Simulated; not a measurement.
Records of electronic-structure calculations.

### Zr3HN2: relaxing a made-up structure

Symmetry: P-3m1, No. 164, trigonal system. Conventional cell: a = 3.198 Å, b = 3.198 Å, c = 7.972 Å, α = 90.00°, β = 90.00°, γ = 120.00°. Nearest to Zr lie 3 N at 2.27 Å and 3 H at 2.30 Å. Nearest to Zr lie 6 N at 2.26 Å. N has 6 Zr at 2.26 to 2.27 Å nearest. Nearest to H lie 6 Zr at 2.30 Å. Farther neighbours and most contacts between anions are not listed.

| Item | Value |
| --- | --- |
| method | DFT, PBEsol, plane-wave PAW, files of the set soft_1, scalar-relativistic, no spin, cell and ions relaxed at zero pressure; PAW set soft_1 (and 1 further level or step) |
| program | unnamed code |
| settings of one run | cutoff 420 eV, 9×9×4 k-mesh, Fermi-Dirac occupations, smearing width 0.05 eV, PAW set soft 1 |
| cost | 2 runs, 9.1 s in all on 4 threads of INTEL XEON PLATINUM 8581C at 2.10GHz (Emerald Rapids), shared host (the runs of this entry) |
| notes | This run has no spin polarisation although its electron count is odd. Bands cross the Fermi level, so it is a metal or semimetal at this level. The electron count is odd, which forces that without spin polarisation or a larger cell. |
| space group, relaxed | P-3m1 |
| conventional cell | a = 3.198, b = 3.198, c = 7.972 Å; α = 90.0°, β = 90.0°, γ = 120.0° |
| volume per atom | 11.77 Å³ (guess 12.21) |

Zr3HN2 relaxes to P-3m1 with a = 3.198, b = 3.198 and c = 7.972 Å. The guessed volume was 4 % too large.

[Hosts, paths, dates, database ids (printed as entryN), source tags and the programs' standing remarks are cut or masked in the printed files.]
